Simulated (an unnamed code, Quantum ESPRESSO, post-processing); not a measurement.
# Thickness dependence of 2H-WS2, part 2 of 2

Wanted: polarisability and band edges of 2H-WS2, layer by layer.

Quantum ESPRESSO 7.5; plane-wave DFT, PBE, GBRV ultrasoft pseudopotentials; geometry by the unnamed code with PAW datasets.

So far. Step 13 (Potential by pp.x, 2 layers): The slope in the vacuum is 0.100 eV/Å for an applied 0.10 V/Å, as it should be. Step 14 (Band structure, 2 layers: no field): Along this path the valence top lies at Γ and the conduction bottom between K and Γ.

### Step 15. Polarisability from the dipole between 0 and 0.1 V/A, 2 layers

Read from the output:

```
polarisability a cell      : 7.039 Å³
sheet polarisability 4πα/A : 10.25 Å
```

Table of change of the potential energy, second field less first by z:

| z (Å) | change of the potential energy, second field less first (eV) |
| --- | --- |
| 0 | -0.425 |
| 1 | -0.750 |
| 2 | -0.650 |
| 3 | -0.550 |
| 4 | -0.450 |
| 5 | -0.350 |
| 6 | -0.250 |
| 7 | -0.154 |
| 8 | -0.0798 |
| 9 | -0.0553 |
| 10 | -0.0511 |
| 11 | -0.0447 |
| 12 | -0.0412 |
| 13 | -0.0255 |
| 14 | 0.0165 |
| 15 | 0.0391 |
| 16 | 0.0433 |
| 17 | 0.0493 |
| 18 | 0.0529 |
| 19 | 0.0689 |
| 20 | 0.132 |
| 21 | 0.226 |
| 22 | 0.325 |
| 23 | 0.425 |
| 24 | 0.525 |
| 25 | 0.625 |
| 26 | 0.725 |
| 27 | -0.0581 |

### Step 16. Geometry from the unnamed code, 3 layers

Level of this step: plane-wave DFT, PBE-D3(BJ), unnamed-code PAW (unnamed code).

System of this step: 2H-WS2, 3 layers, AA' stacking. The cell holds 9 atoms: 6 S and 3 W. Cell: a = 3.180 Å, b = 3.180 Å, c = 34.027 Å, α = 90.0°, β = 90.0°, γ = 120.0°. It derives from WS2. Vacuum lies along c.

File input.yaml:

```yaml
crystal:
  lattice:
    - [3.18, 0.0, 0.0]
    - [-1.59, 2.753960784, 0.0]
    - [0.0, 0.0, 34.0268606973]
  atoms:
    - { symbol: S, position: [0.3333333333, 0.6666666667, 0.2498026508] }
    - { symbol: W, position: [0.0, 0.0, 0.3008743653] }
    - { symbol: S, position: [0.3333333333, 0.6666666667, 0.3519460799] }
    - { symbol: S, position: [0.0, 0.0, 0.4489282855] }
    - { symbol: W, position: [0.3333333333, 0.6666666667, 0.5] }
    - { symbol: S, position: [0.0, 0.0, 0.5510717145] }
    - { symbol: S, position: [0.3333333333, 0.6666666667, 0.6480539201] }
    - { symbol: W, position: [0.0, 0.0, 0.6991256347] }
    - { symbol: S, position: [0.3333333333, 0.6666666667, 0.7501973492] }
kpoints:
  mp_grid: { grid: [12, 12, 1] }
hamiltonian:
  xc: pbe
  dispersion: d3bj
scf:
  occupations: { method: fermi_dirac, width: 0.05 }
  convergence: { dr2_threshold: 1.0e-08 }
efield:
  axis: 3
  dipole_correction: true
  ramp_position: 0.97
  ramp_width: 0.04
relax:
  f_tol: 0.01
  cell: { fix: [c, alpha, beta] }
output:
  write_potential: true
  write_density: true
  volumetric_format: npy
```

On the command line:

```sh
> dft run input.yaml --threads 4 --pin off --max-ram 8192MiB --backend cpu --events-out ev --progress --plain --runs-dir out
```

It took 52 s on 4 threads of Arm Neoverse V2, shared host; peak memory 0.77 GiB.

The steps of the relaxation:

| step | energy less that of the first step (eV) | largest force component (eV/Å) | pressure (GPa) | volume (Å³) |
| --- | --- | --- | --- | --- |
| 1 | 0.0000 | 2.6816 | -9.03 | 297.99 |
| 2 | -1.3853 | 0.6711 | 1.60 | 292.60 |
| 3 | -1.4801 | 0.1818 | -0.78 | 293.30 |
| 4 | -1.5295 | 0.1009 | -0.45 | 292.99 |
| 5 | -1.5649 | 0.0294 | -0.22 | 293.40 |
| 6 | -1.5753 | 0.0457 | 0.06 | 293.06 |
| 7 | -1.5764 | 0.0111 | 0.03 | 293.53 |
| 8 | -1.5765 | 0.0033 | -0.01 | 293.45 |
| 9* | -1.5761 | 0.0032 | 0.00 | 293.45 |

Relaxation steps marked * repeat the geometry before them on a plane-wave basis chosen anew for their cell, so energy and pressure can jump there.

Forces are held to the 6 operations that the run works with; a distortion that breaks them can't arise in this run.

| cell as run | before | after | change |
| --- | --- | --- | --- |
| a (Å) | 3.180 | 3.156 | -0.8 % |
| b (Å) | 3.180 | 3.156 | -0.8 % |

The atoms that moved most (Å, along periodic axes as changes of fractional coordinates times the final cell, across vacuum about the mean position):

| atom | dx | dy | dz | length |
| --- | --- | --- | --- | --- |
| S1 | 0.000 | 0.000 | 0.857 | 0.857 |
| S9 | 0.000 | 0.000 | -0.857 | 0.857 |
| W2 | 0.000 | 0.000 | 0.696 | 0.696 |
| W8 | 0.000 | 0.000 | -0.696 | 0.696 |
| S3 | 0.000 | 0.000 | 0.533 | 0.533 |
| S7 | 0.000 | 0.000 | -0.533 | 0.533 |
| S6 | 0.000 | 0.000 | -0.163 | 0.163 |
| S4 | 0.000 | 0.000 | 0.163 | 0.163 |

Read from the output:

```
free energy                                                      : -36577.6633 eV
Fermi energy                                                     : 4.520 eV
gap by band count                                                : 1.135 eV
dipole along the normal                                          : 5.11e-8 e·Å
vacuum level at the upper face over a Fermi level inside the gap : 4.613 eV
vacuum level at the lower face over a Fermi level inside the gap : 4.613 eV
```

### Step 17. Ground state, 3 layers: no field

Level of this step: plane-wave DFT, PBE, GBRV ultrasoft pseudopotentials (Quantum ESPRESSO 7.5).

File n3.f0.in:

```
&control
  prefix = 'n3.f0'
  outdir = './out'
  pseudo_dir = './pseudo'
  calculation = 'scf'
  tprnfor = .true.
  tefield = .true.
  dipfield = .true.
/
&system
  ibrav = 0
  nat = 9
  ntyp = 2
  ecutwfc = 40
  ecutrho = 200
  occupations = 'smearing'
  smearing = 'fd'
  degauss = 0.004
  edir = 3
  emaxpos = 0.97
  eopreg = 0.04
  eamp = 0.0
  nbnd = 43
/
&electrons
  conv_thr = 1e-09
  mixing_beta = 0.4
  electron_maxstep = 120
  mixing_mode = 'plain'
/
ATOMIC_SPECIES
  S   32.0600  s_pbe_v1.4.uspp.F.UPF
  W   183.8400  w_pbe_v1.2.uspp.F.UPF
CELL_PARAMETERS angstrom
  3.15567936550449 -0.00000000000000 -0.00000000000000
  -1.57783968275224 2.73289849672525 -0.00000000000000
  -0.00000000000000 -0.00000000000000 34.02686069730000
ATOMIC_POSITIONS crystal
  S   0.333333333333 0.666666666667 0.274977673737
  W   0.000000000000 -0.000000000000 0.321323628745
  S   0.333333333333 0.666666666667 0.367613366582
  S   0.000000000000 -0.000000000000 0.453726420713
  W   0.333333333333 0.666666666667 0.499998737762
  S   -0.000000000000 -0.000000000000 0.546271054888
  S   0.333333333333 0.666666666667 0.632387895861
  W   -0.000000000000 -0.000000000000 0.678677641651
  S   0.333333333333 0.666666666667 0.725023580061
K_POINTS automatic
  12 12 1 0 0 0
```

On the command line:

```sh
> OMP_NUM_THREADS=1 mpirun -n 4 pw.x -nk 4 -in n3.f0.in > n3.f0.out
```

Read from the output:

- free energy: -8469.9869 eV
- Fermi energy: 4.533 eV
- dipole along the normal: 0 e·Å
- valence top, on the run's zero: 4.012 eV
- conduction bottom, on the run's zero: 5.151 eV
- gap by band count: 1.139 eV

### Step 18. Electrostatic potential, 3 layers

File n3.f0.pot.in:

```
&inputpp
  prefix = 'n3.f0'
  outdir = './out'
  filplot = 'n3.f0.pot.dat'
  plot_num = 11
/
```

On the command line:

```sh
> OMP_NUM_THREADS=1 mpirun -n 4 pp.x -in n3.f0.pot.in > n3.f0.pot.out
```

Numbers from this step:

| Item | Value |
| --- | --- |
| slope of the potential above | 4.57e-5 eV/Å |
| upper vacuum line continued to the top atoms, over the valence top | 5.135 eV |
| slope of the potential below | -4.30e-5 eV/Å |
| lower vacuum line continued to the bottom atoms, over the valence top | 5.135 eV |
| vacuum level at the upper face over the valence top of the mesh | 5.135 eV |
| vacuum level at the lower face over the valence top of the mesh | 5.135 eV |

### Step 19. SCF with pw.x, 3 layers: field 0.1 V/Å

n3.f1.in, as its differences from the input of step 17:

```diff
@@ -1,3 +1,3 @@
 &control
-  prefix = 'n3.f0'
+  prefix = 'n3.f1'
   outdir = './out'
@@ -21,3 +21,3 @@
   eopreg = 0.04
-  eamp = 0.0
+  eamp = 0.00194469
   nbnd = 43
@@ -29,2 +29,3 @@
   mixing_mode = 'plain'
+  startingpot = 'file'
 /
```

On the command line:

```sh
> cp -r out/n3.f0.save out/n3.f1.save
> OMP_NUM_THREADS=1 mpirun -n 4 pw.x -nk 4 -in n3.f1.in > n3.f1.out
```

Read from the output:

| Quantity | Value |
| --- | --- |
| free energy | -8469.9906 eV |
| Fermi energy | 4.548 eV |
| dipole along the normal | 0.07353 e·Å |
| valence top, on the run's zero | 4.039 eV |
| conduction bottom, on the run's zero | 5.156 eV |
| gap by band count | 1.117 eV |

### Step 20. Electrostatic potential, 3 layers

File n3.f1.pot.in:

```
&inputpp
  prefix = 'n3.f1'
  outdir = './out'
  filplot = 'n3.f1.pot.dat'
  plot_num = 11
/
```

On the command line:

```sh
> OMP_NUM_THREADS=1 mpirun -n 4 pp.x -in n3.f1.pot.in > n3.f1.pot.out
```

Numbers from this step:

| Property | Result |
| --- | --- |
| slope of the potential above | 0.1000 eV/Å |
| upper vacuum line continued to the top atoms, over the valence top | 5.121 eV |
| slope of the potential below | 0.09995 eV/Å |
| lower vacuum line continued to the bottom atoms, over the valence top | 5.132 eV |

The slope in the vacuum is 0.100 eV/Å for an applied 0.10 V/Å, as it should be.

### Step 21. Band structure, 3 layers: no field

n3.f0.bands.in, as its differences from the input of step 19:

```diff
@@ -1,7 +1,6 @@
 &control
-  prefix = 'n3.f1'
+  prefix = 'n3.f0.bands'
   outdir = './out'
   pseudo_dir = './pseudo'
-  calculation = 'scf'
-  tprnfor = .true.
+  calculation = 'bands'
   tefield = .true.
@@ -21,3 +20,3 @@
   eopreg = 0.04
-  eamp = 0.00194469
+  eamp = 0.0
   nbnd = 43
@@ -25,7 +24,6 @@
 &electrons
-  conv_thr = 1e-09
+  conv_thr = 1e-07
   mixing_beta = 0.4
   electron_maxstep = 120
-  mixing_mode = 'plain'
-  startingpot = 'file'
+  mixing_mode = 'local-TF'
 /
@@ -48,3 +46,7 @@
   S   0.333333333333 0.666666666667 0.725023580061
-K_POINTS automatic
-  12 12 1 0 0 0
+K_POINTS crystal_b
+4
+  0.0000000000 0.0000000000 0.0000000000 12
+  0.5000000000 0.0000000000 0.0000000000 12
+  0.3333333333 0.3333333333 0.0000000000 12
+  0.0000000000 0.0000000000 0.0000000000 1
```

On the command line:

```sh
> cp -r out/n3.f0.save out/n3.f0.bands.save
> cp out/n3.f0.xml out/n3.f0.bands.xml
> OMP_NUM_THREADS=1 mpirun -n 4 pw.x -nk 4 -in n3.f0.bands.in > n3.f0.bands.out
```

Read from the output:

* dipole along the normal: 0 e·Å
* valence top, on the run's zero: 4.012 eV
* conduction bottom, on the run's zero: 5.151 eV
* gap by band count: 1.139 eV

Band numbers count within the set of bands kept for display. Electronic bands along the path, in eV, zero at the highest filled level of the SCF mesh; v1 is the highest filled band, c1 the lowest empty one:

| point | v4 | v3 | v2 | v1 | c1 | c2 | c3 | c4 |
| --- | --- | --- | --- | --- | --- | --- | --- | --- |
| Γ | -1.90 | -0.96 | -0.37 | 0.00 | 2.36 | 2.36 | 2.37 | 2.37 |
| halfway | -1.95 | -1.52 | -1.44 | -1.41 | 1.51 | 1.79 | 1.93 | 2.02 |
| M | -1.70 | -1.61 | -1.52 | -1.46 | 2.39 | 2.42 | 2.43 | 2.71 |
| halfway | -2.60 | -1.11 | -0.99 | -0.90 | 2.04 | 2.09 | 2.12 | 2.79 |
| K | -2.90 | -0.65 | -0.56 | -0.48 | 1.37 | 1.39 | 1.39 | 2.22 |
| halfway | -1.85 | -1.46 | -1.43 | -1.43 | 1.14 | 1.44 | 1.77 | 2.17 |
| Γ | -1.90 | -0.96 | -0.37 | 0.00 | 2.36 | 2.36 | 2.37 | 2.37 |

Along this path the valence top lies at Γ and the conduction bottom between K and Γ.

### Step 22. Polarisability from the dipole between 0 and 0.1 V/A, 3 layers

Numbers from this step:

```
polarisability a cell      : 10.59 Å³
sheet polarisability 4πα/A : 15.43 Å
```

Change of the potential energy, second field less first against z:

| z (Å) | change of the potential energy, second field less first (eV) |
| --- | --- |
| 0 | -0.465 |
| 1 | -0.830 |
| 2 | -0.730 |
| 3 | -0.630 |
| 4 | -0.530 |
| 5 | -0.430 |
| 6 | -0.330 |
| 7 | -0.232 |
| 8 | -0.146 |
| 9 | -0.105 |
| 10 | -0.0975 |
| 11 | -0.0925 |
| 12 | -0.0885 |
| 13 | -0.0800 |
| 14 | -0.0451 |
| 15 | -0.0120 |
| 16 | -0.00424 |
| 17 | -8.4e-5 |
| 18 | 0.00427 |
| 19 | 0.0118 |
| 20 | 0.0443 |
| 21 | 0.0797 |
| 22 | 0.0886 |
| 23 | 0.0922 |
| 24 | 0.0971 |
| 25 | 0.104 |
| 26 | 0.144 |
| 27 | 0.229 |
| 28 | 0.328 |
| 29 | 0.427 |
| 30 | 0.527 |
| 31 | 0.627 |
| 32 | 0.727 |
| 33 | 0.827 |

### Step 23. The series side by side

All levels:

| level | sheet polarisability (Å) | gap without a field (eV) | vacuum over the valence top of the mesh (eV) |
| --- | --- | --- | --- |
| 1 layer | 5.092 | 1.811 | 5.712 |
| 2 layers | 10.25 | 1.358 | 5.267 |
| 3 layers | 15.43 | 1.139 | 5.135 |

### Step 24. Worked from the printed numbers

From 2 to 3 layers, over the growth of the distance between the outermost mean planes: (15.429 − 10.249) Å / 6.076 Å = 0.853 = 1 − 1/ε, so ε = 6.8.

### Step 25. Outcome

```
4πα/A of 1 layer                         : 5.09 Å
gap along the path, 1 layer              : 1.81 eV
Kohn-Sham ionisation potential, 1 layer  : 5.71 eV
4πα/A of 2 layers                        : 10.25 Å
gap along the path, 2 layers             : 1.36 eV
Kohn-Sham ionisation potential, 2 layers : 5.27 eV
4πα/A of 3 layers                        : 15.43 Å
gap along the path, 3 layers             : 1.14 eV
Kohn-Sham ionisation potential, 3 layers : 5.13 eV
```

In words: The sheet polarisability 4πα/A grows as 5.09, 10.25 and 15.43 Å for 1, 2 and 3 layers (PBE, GBRV ultrasoft). The last layer adds 6.08 Å between the outermost mean planes and 5.18 Å of 4πα/A; 1 − 1/ε = 0.853 gives ε = 6.8 along the normal for the stacked crystal at this spacing. The gap runs 1.81, 1.36 and 1.14 eV, falling with each layer as bands that reach between the layers split. The single layer was relaxed under plain PBE (a = 3.187 Å), the stacks with a dispersion correction (a = 3.157 Å for two layers), so the first step mixes stacking with a strain of -0.9 %. The nearest atoms of neighbouring layers lie 3.45 Å apart. With 1 − 1/ε so near one, ε is touchy: 0.1 Å more spacing would give ε = 6.2. On the path the edges lie as follows: K to K for 1, Γ to between K and Γ for 2 and Γ to between K and Γ for 3 (valence top to conduction bottom, by number of layers). One stacking was chosen. The ions are clamped in the field. Semilocal gaps are too small and shrink less with thickness than quasiparticle gaps, which also feel the screening by neighbours. Spin-orbit coupling is left out; depending on the atoms that carry the levels of interest, it can split and shift them by tenths of an eV to an eV or more.

[Logs are printed without paths, hosts, clocks, repeated set-up lines and the standing remarks that a program may print on its own settings, such as how far it seeks lower states.]

[Hosts, paths, dates, database ids (printed as entryN), source tags and the programs' standing remarks are cut or masked in the printed files.]

[Maps of the electrostatic potential energy from the unnamed code leave out the sawtooth potential of an applied field or a dipole correction, so their vacuum need not be flat; planar profiles and work functions include it.]
